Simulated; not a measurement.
# AlN/LiF: band offsets and transmission through a thin layer, part 5 of 5

Is the second crystal in AlN/LiF a barrier for electrons, for holes, or both? The lead is AlN rock salt(001) and the layer set into it LiF rock salt(001), on a common net of side 2.878 Å (+0.0 % and +0.0 % against typed lattice constants near PBE's). Layer spacings come from each crystal relaxed along the normal on that net, and the joins take the mean spacing. The first steps treat the bulk crystals alone.

PBE DFT, plane waves, PAW files (the session's first sound run).

So far. Step 11 (Aligning the bands): The valence offset is -5.81 eV. Inside the windows the averaged potential varies by 0.0059 eV at most, within the program's limit of 0.03 eV. By hand: the valence edge lies +6.784 eV from the mean potential in the first crystal and -0.925 eV in the second, and the means differ by +1.903 eV across the join, so the offset is (-0.925) − (+6.784) + (+1.903) = -5.806 eV. Step 13 (Relaxation): The largest force component on a free atom ends at 0.0015 eV/Å.

The structure was built from a prototype and need not be the compound's stable phase.

**14. T(E) with relaxed joins, stack AlN 9 / LiF 6, barrier thickness 12.2 Å (continued)**

Level of this step: PBE DFT, plane waves, PAW files; ballistic transmission by layer matching, the first crystal as both leads.

One spin. The transmission, mean over the listed wavevectors by energy, zero at the highest filled level on the SCF mesh:

| energy (eV) | transmission, mean over the listed wavevectors |
| --- | --- |
| -1.5000 | 2.2e-9 |
| -1.3000 | 1.9e-9 |
| -1.0000 | 1.5e-9 |
| -0.8000 | 1.3e-9 |
| -0.5000 | 1.0e-9 |
| -0.3000 | 7.9e-10 |
| 0.0000 | 1.9e-10 |
| 0.2000 | 0 |
| 0.5000 | 0 |
| 0.7000 | 0 |
| 1.0000 | 0 |
| 1.2000 | 0 |
| 1.5000 | 0 |
| 1.7000 | 0 |
| 2.0000 | 0 |
| 2.2000 | 0 |
| 2.5000 | 0 |
| 2.7000 | 0 |
| 3.0000 | 0 |
| 3.2000 | 0 |
| 3.5000 | 0 |
| 3.7000 | 0 |
| 4.0000 | 0 |
| 4.2000 | 0 |
| 4.5000 | 0 |
| 4.7000 | 0.0913 |
| 5.0000 | 0.0262 |
| 5.2000 | 0.361 |
| 5.5000 | 0.0767 |
| 5.7000 | 0.376 |
| 5.8000 | 0.499 |
| 6.0000 | 0.313 |
| 6.2000 | 0.198 |

At the listed wavevectors the lead's channels close after +0.00 eV and open again at +4.60 eV (grid energies). At +4.80 eV, 0.2 eV over the upper of these grid energies, the mean transmission is 0.053, and at -0.20 eV it is 6.3e-10. In the worse lead the potential repeats within 0.5 meV, which the program lets pass.

**15. Band offsets on the relaxed joins**

This step: Band offsets by the line-up of averaged potentials, PBE DFT, plane waves, PAW files.

The spacings at the joins set the interface dipole, so the alignment is repeated on the relaxed stack.

align.yaml

```yaml
offset:
  left: { bulk: { run: AlN.run }, window: [6.615, 10.686], period: 2.0354 }
  right: { bulk: { run: LiF.run }, window: [21.877, 25.943], period: 2.0334 }
  interface: { run: relaxed.run, axis: 3 }
```

The run is started by

```console
$ dft align-bands align.yaml -- --threads 4 --pin off
```

Numbers of over 12 decimals in the logs are rounded to 6 here.

The program printed:

```text
valence offset -4.737 eV, conduction offset -0.349 eV (right less left)
[...]
line-up +2.9719 eV
  of the cell's run: the potential's macroscopic average varies by 0.1831 eV from 21.877 to 25.943 Å, more than 0.03 eV: the crystal is too thin there to have an interior, or the window reaches out of it, or the period is not the layers'
```

It took 0.2 s on 4 threads of AMD EPYC 7R43, shared host.

Numbers from this step:

```
valence-band offset                            : -4.737 eV
conduction-band offset                         : -0.3490 eV
line-up of the mean potentials                 : 2.972 eV
climb of the potential across the left window  : 1.71e-4 eV
climb of the potential across the right window : 0.03707 eV
```

The valence offset is -4.74 eV. The program warns that the averaged potential varies by up to 0.18 eV inside a window, over its limit of 0.03 eV, so these middles are not quite bulk-like. By hand: the valence edge lies +6.784 eV from the mean potential in the first crystal and -0.925 eV in the second, and the means differ by +2.972 eV across the join, so the offset is (-0.925) − (+6.784) + (+2.972) = -4.737 eV.

**16. The same cell, other settings**

This step: PBE DFT, plane waves, PAW files; ballistic transmission by layer matching, the first crystal as both leads; changed: output.transmission.kpoints = null, output.transmission.kmesh = [8, 8, 1].

System of this step: AlN (9) / LiF (1). The cell holds 20 atoms: 9 N, 9 Al, 1 F and 1 Li. Cell: a = 2.878 Å, b = 2.878 Å, c = 20.352 Å, α = 90.0°, β = 90.0°, γ = 90.0°. Regions: 0: AlN, 18 atoms (9 N and 9 Al); 1: LiF, 2 atoms (1 F and 1 Li). The structure's axis is c.

This run repeats an earlier one, its twin (the barrier run, AlN 9 / LiF 1), with two settings changed (output.transmission.kpoints, output.transmission.kmesh; files written aside). The setting was drawn as a possible misstep, on purpose. Where the input is shown as a difference, that is against the step before, not the twin.

input.yaml

```yaml
crystal:
  lattice:
    - [2.878, 0.0, 0.0]
    - [0.0, 2.878, 0.0]
    - [0.0, 0.0, 20.352268843]
  atoms:
    - { symbol: "N", position: [0.0, 0.0, 0.0] }
    - { symbol: Al, position: [0.5, 0.5, 0.0] }
    - { symbol: "N", position: [0.5, 0.5, 0.1000102445] }
    - { symbol: Al, position: [0.0, 0.0, 0.1000102445] }
    - { symbol: "N", position: [0.0, 0.0, 0.200020489] }
    - { symbol: Al, position: [0.5, 0.5, 0.200020489] }
    - { symbol: "N", position: [0.5, 0.5, 0.3000307335] }
    - { symbol: Al, position: [0.0, 0.0, 0.3000307335] }
    - { symbol: "N", position: [0.0, 0.0, 0.400040978] }
    - { symbol: Al, position: [0.5, 0.5, 0.400040978] }
    - { symbol: "N", position: [0.5, 0.5, 0.5000512225] }
    - { symbol: Al, position: [0.0, 0.0, 0.5000512225] }
    - { symbol: "N", position: [0.0, 0.0, 0.600061467] }
    - { symbol: Al, position: [0.5, 0.5, 0.600061467] }
    - { symbol: "N", position: [0.5, 0.5, 0.7000717115] }
    - { symbol: Al, position: [0.0, 0.0, 0.7000717115] }
    - { symbol: "N", position: [0.0, 0.0, 0.800081956] }
    - { symbol: Al, position: [0.5, 0.5, 0.800081956] }
    - { symbol: F, position: [0.5, 0.5, 0.900040978] }
    - { symbol: Li, position: [0.0, 0.0, 0.900040978] }
kpoints:
  mp_grid: { grid: [8, 8, 1] }
scf:
  occupations: { method: fixed }
  max_iter: 120
hamiltonian:
  xc: pbe
output:
  eigenvalues: true
  transmission: { leads: [[8, 10]], e_range: [-1.5, 6.4], de: 0.1, kmesh: [8, 8, 1] }
  write_potential: true
  write_density: true
  volumetric_format: npy
```

The run is started by

```console
$ dft run input.yaml --threads 4 --pin off --max-ram 10240MiB --backend cpu --events-out ev --progress --plain --runs-dir out
```

The program printed:

```text
Error: YAML parse error: error: line 36 column 68: invalid length 3, expected a tuple of size 2
  --> <input>:36:66
   |
34 | …put:
35 | …igenvalues: true
36 | …ransmission: { leads: [[8, 10]], e_range: [-1.5, 6.4], de: 0.1, kmesh: [8, 8, 1] }
   |                                                                  ^ invalid length 3, expected a tuple of size 2
37 | …rite_potential: true
38 | …rite_density: true
   |
```

It took 0.07 s on 4 threads; peak memory 0.03 GiB.

The program refused the input before any cycle.

The program's message: “Error: YAML parse error: error: line 36 column 68: invalid length 3, expected a tuple of size 2”

The change that led to it: output.transmission.kpoints = null and output.transmission.kmesh = [8, 8, 1].

**17. Summary of results**

| Property | Result |
| --- | --- |
| valence-band offset (barrier less lead) | -5.81 eV |
| conduction-band offset (barrier less lead) | -1.42 eV |
| valence-band offset, relaxed joins | -4.74 eV |
| conduction-band offset, relaxed joins | -0.349 eV |

**Reading.** On joins as laid the valence offset is -5.81 eV and the conduction offset -1.42 eV. The gaps are staggered (type II): the layer blocks holes and collects electrons. Relaxing the joins moves the cell's gap from 3.32 to 4.38 eV. The offsets join the lowest edges, whatever their valley, so carriers of one wavevector can meet a higher barrier. On relaxed joins the offsets are -4.74 and -0.35 eV, of the same type. A semilocal functional narrows gaps, and that error enters the offsets. The transmission is the mean over the listed wavevectors alone, without spin-orbit coupling.

[Logs are printed without paths, hosts, clocks, repeated set-up lines and the standing remarks that a program may print on its own settings, such as how far it seeks lower states.]

[Hosts, paths, dates, database ids (printed as entryN), source tags and the programs' standing remarks are cut or masked in the printed files.]
